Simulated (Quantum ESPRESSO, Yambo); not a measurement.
# HfS2 (1T monolayer): bands and cutoff in G0W0 with Yambo, part 2 of 2

Aim: raise bands and screening cutoff together for HfS2 (1T monolayer) and follow gap.

Quantum ESPRESSO 7.5 and Yambo 5.3.0; PBE and many-body steps on it, plane waves. Known limits of the many-body steps: not at the basis limit; no spin-orbit coupling.

So far. Step 2 (Empty states on the mesh, 6×6×1 mesh, 369 bands): On this mesh the gap is 1.333 eV. Step 4 (86 bands, 108.8 eV): The gap on the mesh goes from 1.33 eV to 2.99 eV, a correction of +1.65 eV.

## (5) 178 bands, 142.9 eV

Level of this step: G0W0 on PBE, plane waves, norm-conserving pseudopotentials (Yambo).

File gw2.in:

```
HF_and_locXC
gw0
dyson
ppa
em1d
rim_cut
rim_w
RandQpts= 3000000
RandGvec= 100 RL
CUTGeo= "slab z"
RandGvecW= 9 RL
EXXRLvcs= 50 Ry
VXCRLvcs= 200 Ry
Chimod= "HARTREE"
% BndsRnXp
 1 | 178 |
%
NGsBlkXp= 10.5 Ry
% LongDrXp
 1 | 1 | 0 |
%
% GbndRnge
 1 | 178 |
%
DysSolver= "n"
ExtendOut
PPAPntXp= 27.21138 eV
% QPkrange
 1 | 1 | 11 | 14 |
 4 | 4 | 11 | 14 |
%
```

The run is started by

```bash
$ OMP_NUM_THREADS=1 mpirun -n 8 yambo -F gw2.in -J gw2 -C gw2 > gw2.log
```

The log of the run:

```text
 Yambo, version 5.3.0

 [02] CORE Variables Setup
 =========================

  [... cell, symmetries and grids as in the set-up ...]

  [02.05] Energies & Occupations
  ==============================

  [X] === General ===
  [X] Electronic Temperature                        :  0.000000  0.000000 [eV K]
  [X] Bosonic    Temperature                        :  0.000000  0.000000 [eV K]
  [X] Finite Temperature mode                       : no
  [X] El. density                                   :  0.12998E+24 [cm-3]
  [X] Fermi Level                                   : -1.496327 [eV]

  [X] === Gaps and Widths ===
  [X] Conduction Band Min                           :  1.332934 [eV]
  [X] Valence Band Max                              :  0.000000 [eV]
  [X] Filled Bands                                  :  12
  [X] Empty Bands                                   :    13   369
  [X] Direct Gap                                    :  2.101190 [eV]
  [X] Direct Gap localized at k                     :  1
  [X] Indirect Gap                                  :  1.332934 [eV]
  [X] Indirect Gap between kpts                     :   1   4
  [X] Last valence band width                       :  1.727532 [eV]
  [X] 1st conduction band width                     :  1.477326 [eV]

 [03] Transferred momenta grid and indexing
 ==========================================

 IBZ Q-points                                      :   7
 BZ  Q-points                                      :   36

 K/Q-points units:
 rlu = crystal or reduced units; cc = cartesian coordinates; iku = interal k-units

 Q [1]          [rlu]:  0.000000  0.000000  0.000000
 Q [2]          [rlu]:  0.92093E-17  0.16667       0.0000
 Q [3]          [rlu]:  0.18419E-16  0.33333       0.0000
[...]
RL volume               :  0.199079 [a.u.]
  Integrated volume       :  0.199072 [a.u.]

  [09.03] RIM integrals
  =====================

  Comparison between head Wc = W - v averages: < Wc > [au] RIM-W/RIM

   < -Wc [Q = 1] > 0.316722E-1 0.367833E-4 * < -Wc [Q = 2] > 0.004668 0.004483
   < -Wc [Q = 3] > 0.841157E-3 0.824364E-3 * < -Wc [Q = 4] > 0.288962E-3 0.285991E-3
   < -Wc [Q = 5] > 0.001224 0.001194 * < -Wc [Q = 6] > 0.405580E-3 0.400883E-3
   < -Wc [Q = 7] > 0.196062E-3 0.194710E-3

  Comparison between head Wc = W - v averages: < Wc > [au] RIM-W/RIM

   < -Wc [G = 1,G`=0] > 0.316722E-1 0.367833E-4 * < -Wc [G = 2,G`=0] >-0.002128 0.000000
   < -Wc [G = 3,G`=0] >-0.002128 0.000000 * < -Wc [G = 4,G`=0] > 0.506618E-4  0.00000
   < -Wc [G = 5,G`=0] > 0.506420E-4  0.00000 * < -Wc [G = 6,G`=0] > 0.114696E-3  0.00000
   < -Wc [G = 7,G`=0] > 0.114731E-3  0.00000 * < -Wc [G = 8,G`=0] >-0.331331E-4  0.00000
   < -Wc [G = 9,G`=0] >-0.331393E-4  0.00000

 [10] G0W0 (W PPA)
 =================

 [  GW  ] Bands range     :    1  178
 [GW/PPA] G damping       :  0.100000 [eV]

 QP @ state[ 1 ] K range:  1  1
 QP @ state[ 1 ] b range:  11  14
 QP @ state[ 2 ] K range:   4   4
 QP @ state[ 2 ] b range:  11  14

  Sc/G bands                                       :    1  178
  Sc/G damping                                     :  0.100000 ev
  Sc bands terminator                              : no
  Sx RL components                                 :   7467

  QP @ state[ 1 ] K range                          :  1  1
  QP @ state[ 1 ] b range                          :  11  14
  QP @ state[ 2 ] K range                          :   4   4
  QP @ state[ 2 ] b range                          :  11  14
  GF energies kind                                 : Perdew, Burke & Ernzerhof(X)+Perdew, Burke & Ernzerhof(C)
  GF WF`s kind                                     : Perdew, Burke & Ernzerhof(X)+Perdew, Burke & Ernzerhof(C)
  Xs energies kind                                 : Perdew, Burke & Ernzerhof(X)+Perdew, Burke & Ernzerhof(C)
  Xs WF`s kind                                     : Perdew, Burke & Ernzerhof(X)+Perdew, Burke & Ernzerhof(C)

 [14] Game Over & Game summary
```

Numbers from this step:

```
G0W0 gap on the points computed              : 2.970 eV
starting gap on the mesh                     : 1.333 eV
k of the valence top                         : 0, 0, 0
k of the conduction bottom                   : 0, -0.5, 0
least direct G0W0 gap on the computed points : 3.969 eV
Z at the valence top                         : 0.7562
Z at the conduction bottom                   : 0.7718
```

Against G0W0 in Yambo (6×6×1 mesh, 86 bands, screening to 108.8 eV, Godby-Needs plasmon pole), the gap moves by −0.018 eV.

## (6) 369 bands, 176.9 eV

gw3.in, as its differences from gw2.in of step 5:

```diff
@@ -15,5 +15,5 @@
 % BndsRnXp
- 1 | 178 |
+ 1 | 369 |
 %
-NGsBlkXp= 10.5 Ry
+NGsBlkXp= 13 Ry
 % LongDrXp
@@ -22,3 +22,3 @@
 % GbndRnge
- 1 | 178 |
+ 1 | 369 |
 %
```

The run is started by

```bash
$ OMP_NUM_THREADS=1 mpirun -n 8 yambo -F gw3.in -J gw3 -C gw3 > gw3.log
```

The log of the run:

```text
 Yambo, version 5.3.0

 [02] CORE Variables Setup
 =========================

  [... cell, symmetries and grids as in the set-up ...]

  [02.05] Energies & Occupations
  ==============================

  [X] === General ===
  [X] Electronic Temperature                        :  0.000000  0.000000 [eV K]
  [X] Bosonic    Temperature                        :  0.000000  0.000000 [eV K]
  [X] Finite Temperature mode                       : no
  [X] El. density                                   :  0.12998E+24 [cm-3]
[...]
QP @ state[ 1 ] b range                          :  11  14
  QP @ state[ 2 ] K range                          :   4   4
  QP @ state[ 2 ] b range                          :  11  14
  GF energies kind                                 : Perdew, Burke & Ernzerhof(X)+Perdew, Burke & Ernzerhof(C)
  GF WF`s kind                                     : Perdew, Burke & Ernzerhof(X)+Perdew, Burke & Ernzerhof(C)
  Xs energies kind                                 : Perdew, Burke & Ernzerhof(X)+Perdew, Burke & Ernzerhof(C)
  Xs WF`s kind                                     : Perdew, Burke & Ernzerhof(X)+Perdew, Burke & Ernzerhof(C)

 [14] Game Over & Game summary
```

This step gave:

* G0W0 gap on the points computed: 2.976 eV
* starting gap on the mesh: 1.333 eV
* k of the valence top: 0, 0, 0
* k of the conduction bottom: 0, -0.5, 0
* least direct G0W0 gap on the computed points: 3.943 eV

Against G0W0 in Yambo (6×6×1 mesh, 178 bands, screening to 142.9 eV, Godby-Needs plasmon pole), the gap moves by +0.006 eV.

## (7) The runs together

```tsv
run	mesh	bands	screening cutoff (eV)	DFT gap (eV)	gap on the mesh (eV)	direct (eV)
86 bands, 108.8 eV	6×6×1	86	108.8	1.333	2.987	4.024
178 bands, 142.9 eV	6×6×1	178	142.9	1.333	2.970	3.969
369 bands, 176.9 eV	6×6×1	369	176.9	1.333	2.976	3.943
```

## (8) Summary of results

```
86 bands, 108.8 eV  : 2.987 eV
178 bands, 142.9 eV : 2.970 eV
369 bands, 176.9 eV : 2.976 eV
known limits        : not at the basis limit; no spin-orbit coupling
```

**Reading.** From the first rung to the last the gap moves by −0.01 eV. The gap turns back along the series, so no limit is drawn from it. In the G0W0 runs levels were corrected at 2 k points alone, so a gap called «on the mesh» is the least over those, and an edge elsewhere would be missed. The many-body steps are scalar-relativistic: spin-orbit coupling is not in them.

[Paths, hosts, dates, memory and timing lines, banners, echoed tables and standing remarks are left out of the program output.]

[Logs are printed without paths, hosts, clocks, repeated set-up lines and the standing remarks that a program may print on its own settings, such as how far it seeks lower states.]

[Runs of the session that timed out or met a known fault of the program may be left out.]

[Hosts, paths, dates, database ids (printed as entryN), source tags and the programs' standing remarks are cut or masked in the printed files.]
